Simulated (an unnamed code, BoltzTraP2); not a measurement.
# RbLiH2 (invented, alpha-NaFeO2 type): band edges, effective masses and transport, part 4 of 4

Aim: where do the bands of RbLiH2 (invented, alpha-NaFeO2 type) have their extrema, how heavy are electrons and holes, and what Seebeck coefficient follows?

unnamed code; DFT PBEsol, scalar-relativistic, plane waves, PAW.

So far, hole density-of-states mass at 300 K (m_e): step 10 (Boltzmann transport at constant relaxation time) 3.69.

### Step 11. The same bands in BoltzTraP2

BoltzTraP2 reads the same dense bands, as an independent check.

This step: DFT PBEsol, scalar-relativistic, plane waves, PAW; rigid bands, constant relaxation time (BoltzTraP2 26.3.1).

Command:

```console
btp2 -vv -n 2 interpolate -m 10 -e -0.12 -E 0.12 boltztrap.boltztrap
btp2 -vv -n 2 integrate interpolation.bt2 200:900:200
```

Numbers of over 12 decimals in the logs are rounded to 6 here.

The program printed:

```text
[... loader messages cut ...]
INFO    │ successfully loaded a VASP calculation
INFO    │ Fermi energy: 0.143447
INFO    │ Number of independent second-order linear response tensors: 2
INFO    │ Nvalence (before BANDANA) = 14.0
INFO    │ BANDANA output
INFO    │ 5 -0.028642 0.070656 True
INFO    │ 6 0.025317 0.097921 True
INFO    │ 7 0.188972 0.267995 True
INFO    │ 8 0.243902 0.353296 True
INFO    │ Nvalence (after BANDANA chops off low and high lying bands) = 4.0
INFO    │ there are 580 irreducible k points in the input
INFO    │ 5800 irreducible k points have been requested
INFO    │ 12 unique rotations
INFO    │ 69600 total k points in the sphere
INFO    │ 6041 irreducible k points have been generated
INFO    │ the interpolation took 1.25 s
INFO    │ about to save the results to <dir>
INFO    │ saving the results took 0.129 s
INFO    │ successfully loaded a BT2 calculation
INFO    │ Fermi energy: 0.143447
INFO    │ sucessfully loaded interpolation.bt2
INFO    │ rebuilding the bands took 0.769 s
INFO    │ computing the DOS took 0.348 s
INFO    │ smoothing the DOS took 0.000515 s
INFO    │ Temperatures: [200. 400. 600. 800.]
INFO    │ Fermi level from DFT: 0.143447
INFO    │ Refined Fermi level: 0.143341
INFO    │ Intrinsic chemical potential for each T: [0.14334072 0.14334072 0.14334072 0.14334072]
INFO    │ Chemical potentials: [-0.00538385 -0.00506741 -0.00475098 ...  0.32940465  0.32972109
INFO    │   0.33003752]
INFO    │ computing the FD moments took 0.286 s
INFO    │ trace output file: interpolation.trace
INFO    │ conductivity/seebeck output file: interpolation.condtens
INFO    │ Hall coefficient output file: interpolation.halltens
INFO    │ JSON output file: interpolation.btj
```

It took 5.2 s on 2 threads of AMD EPYC 9R45, shared host; peak memory 0.69 GiB; 6 s of CPU time.

Resolved: 1.6 or more steps of the interpolation mesh to the thermal or Fermi wavevector, and some 400 points in the thermal shell; interpolated between the rows of .condtens and .halltens to the stated doping; y agrees with x. Transport, by row, the first 40 of 48 rows:

```csv
T (K),"doping (cm^-3, + holes)",mu - E_VBM (eV),S x (uV/K),S z (uV/K),sigma/tau x (1/(Ω m s)),sigma/tau z (1/(Ω m s)),kappa_e/tau x (W/(m K s)),kappa_e/tau z (W/(m K s)),"R_H xyz, B along z (cm³/C)",resolved by the mesh
200,-1.00e21,2.637,-48.6,-38.7,5.84e19,1.32e19,2.69e14,6.20e13,-0.00617,yes
200,-3.00e20,2.552,-93.3,-83.9,1.77e19,4.94e18,8.01e13,2.07e13,-0.0207,yes
200,-1.00e20,2.508,-158.2,-155.1,5.96e18,1.72e18,2.48e13,6.60e12,-0.0623,no
200,-3.00e19,2.477,-248.5,-248.1,1.78e18,5.12e17,7.12e12,1.91e12,-0.209,yes
200,-1.00e19,2.455,-338.7,-339.2,5.93e17,1.70e17,2.34e12,6.29e11,-0.631,yes
200,-1.00e18,2.414,-534.8,-535.9,5.93e16,1.69e16,2.32e11,6.24e10,-6.32,yes
200,1.00e18,0.0801,594,592.7,2.62e16,4.22e16,9.12e10,1.44e11,4.32,yes
200,1.00e19,0.0398,396.3,395,2.62e17,4.22e17,9.19e11,1.45e12,0.432,yes
200,3.00e19,0.0194,303.2,301.9,7.83e17,1.26e18,2.79e12,4.40e12,0.144,yes
200,1.00e20,-0.0062,204.5,203.1,2.59e18,4.15e18,9.62e12,1.51e13,0.0431,yes
200,3.00e20,-0.039,124,121.9,7.64e18,1.22e19,3.10e13,4.85e13,0.0142,yes
200,1.00e21,-0.1047,60.6,57.2,2.45e19,3.79e19,1.12e14,1.71e14,0.00411,yes
400,-1.00e21,2.632,-88.1,-73.9,5.80e19,1.29e19,4.88e14,1.09e14,-0.00618,yes
400,-3.00e20,2.537,-162,-145.5,1.76e19,4.55e18,1.44e14,3.37e13,-0.0206,yes
400,-1.00e20,2.482,-243.5,-229.5,5.90e18,1.59e18,4.68e13,1.10e13,-0.0621,yes
400,-3.00e19,2.433,-342,-329.4,1.77e18,4.83e17,1.39e13,3.27e12,-0.207,yes
400,-1.00e19,2.393,-435.1,-423,5.91e17,1.61e17,4.60e12,1.09e12,-0.623,yes
400,-1.00e18,2.313,-632.7,-620.9,5.91e16,1.62e16,4.58e11,1.08e11,-6.23,yes
400,1.00e18,0.1921,679.1,674.9,2.52e16,3.98e16,1.79e11,2.68e11,4.22,yes
400,1.00e19,0.1122,481,476.8,2.52e17,3.98e17,1.79e12,2.69e12,0.422,yes
400,3.00e19,0.0733,387,382.7,7.56e17,1.19e18,5.41e12,8.10e12,0.141,yes
400,1.00e20,0.0282,285.4,280.9,2.51e18,3.94e18,1.83e13,2.73e13,0.0421,yes
400,3.00e20,-0.02,196.7,191.8,7.45e18,1.16e19,5.65e13,8.42e13,0.0139,yes
400,1.00e21,-0.096,112.8,106.9,2.41e19,3.65e19,2.00e14,2.94e14,0.00408,yes
600,-1.00e21,2.624,-118.8,-103.8,5.76e19,1.26e19,6.70e14,1.45e14,-0.00618,yes
600,-3.00e20,2.514,-206.3,-187.9,1.75e19,4.23e18,1.96e14,4.38e13,-0.0206,yes
600,-1.00e20,2.443,-294.4,-276.3,5.85e18,1.47e18,6.47e13,1.45e13,-0.062,yes
600,-3.00e19,2.376,-395.6,-377.8,1.76e18,4.46e17,1.93e13,4.33e12,-0.207,yes
600,-1.00e19,2.317,-489.5,-471.9,5.86e17,1.49e17,6.43e12,1.44e12,-0.621,yes
600,-1.00e18,2.197,-687.5,-669.9,5.86e16,1.49e16,6.41e11,1.44e11,-6.21,yes
600,1.00e18,0.3177,730.6,723.8,2.43e16,3.74e16,2.55e11,3.68e11,4.14,yes
600,1.00e19,0.1983,532.4,525.6,2.43e17,3.74e17,2.56e12,3.69e12,0.414,yes
600,3.00e19,0.1406,438.1,431.3,7.29e17,1.12e18,7.69e12,1.11e13,0.138,yes
600,1.00e20,0.0754,335.6,328.7,2.42e18,3.71e18,2.58e13,3.72e13,0.0412,yes
600,3.00e20,0.0103,244.6,237.4,7.20e18,1.10e19,7.83e13,1.13e14,0.0137,yes
600,1.00e21,-0.0799,152.9,145.2,2.33e19,3.46e19,2.67e14,3.82e14,0.00402,yes
800,-1.00e21,2.611,-142.9,-128.2,5.70e19,1.21e19,8.31e14,1.75e14,-0.00619,yes
800,-3.00e20,2.485,-236.9,-218.9,1.73e19,3.99e18,2.42e14,5.24e13,-0.0206,yes
800,-1.00e20,2.397,-328,-309.4,5.79e18,1.37e18,8.01e13,1.74e13,-0.062,yes
800,-3.00e19,2.309,-430.4,-411.7,1.74e18,4.15e17,2.40e13,5.21e12,-0.207,yes
```

Where its mesh resolves the carriers it lies within 1 µV/K of the own sums, in the mean over directions.

### Step 12. What came out

| Quantity | Value |
| --- | --- |
| gap | 2.478 eV, indirect |
| valence-band maximum | L |
| conduction-band minimum | F |
| electron masses (mₑ) | 0.398, 0.478, 4.62 |
| electron valleys | 3 |
| hole valleys | 3 |
| hole masses along [100], from the top branch down (mₑ) | 2.2 |
| hole masses along [001], from the top branch down (mₑ) | 0.654 |
| Seebeck coefficient at 300 K, n-type 1e19 cm⁻³ (x, y, z) | -395, -395, -388 µV/K |
| Seebeck coefficient at 300 K, p-type 1e19 cm⁻³ (x, y, z) | 446, 446, 444 µV/K |

In words: RbLiH2 (invented, alpha-NaFeO2 type) has an indirect gap of 2.48 eV at this level, from L to F, with conductivity masses of 0.62 mₑ (from the curvature) for electrons and 0.92 mₑ (thermal average) for holes. The conduction valley is strongly anisotropic: its heaviest mass is 12 times its lightest. A second conduction valley lies only 0.016 eV higher, about kT at 300 K or less and within the error of the functional, so it shares the electrons and the place of the minimum is not settled. At 1e20 cm⁻³ and 300 K the power factor over τ is about equal for electrons and holes. BoltzTraP2 and the finer own interpolation differ by 0 µV/K in the median over 12 shared points, 0 at most. Between 1e17 and 1e18 cm⁻³ the Seebeck coefficient of holes falls by 198 µV/K, the (k/e) ln 10 = 198 µV/K a decade of a non-degenerate gas. Semilocal functionals usually give gaps that are too small, and light masses that are too light along with them. Spin–orbit coupling is left out, which can shift and split bands of the heavier elements. The structure was built on a prototype and is not known to exist; its stability against other structures was not tested. A zone-centre mode is imaginary: this structure is unstable and would distort. An elastic constant combination is negative: this structure is mechanically unstable.

[Launcher and loader lines and one remark on files are left out of these logs.]

[Logs are printed without paths, hosts, clocks, repeated set-up lines and the standing remarks that a program may print on its own settings, such as how far it seeks lower states.]

[Hosts, paths, dates, database ids (printed as entryN), source tags and the programs' standing remarks are cut or masked in the printed files.]
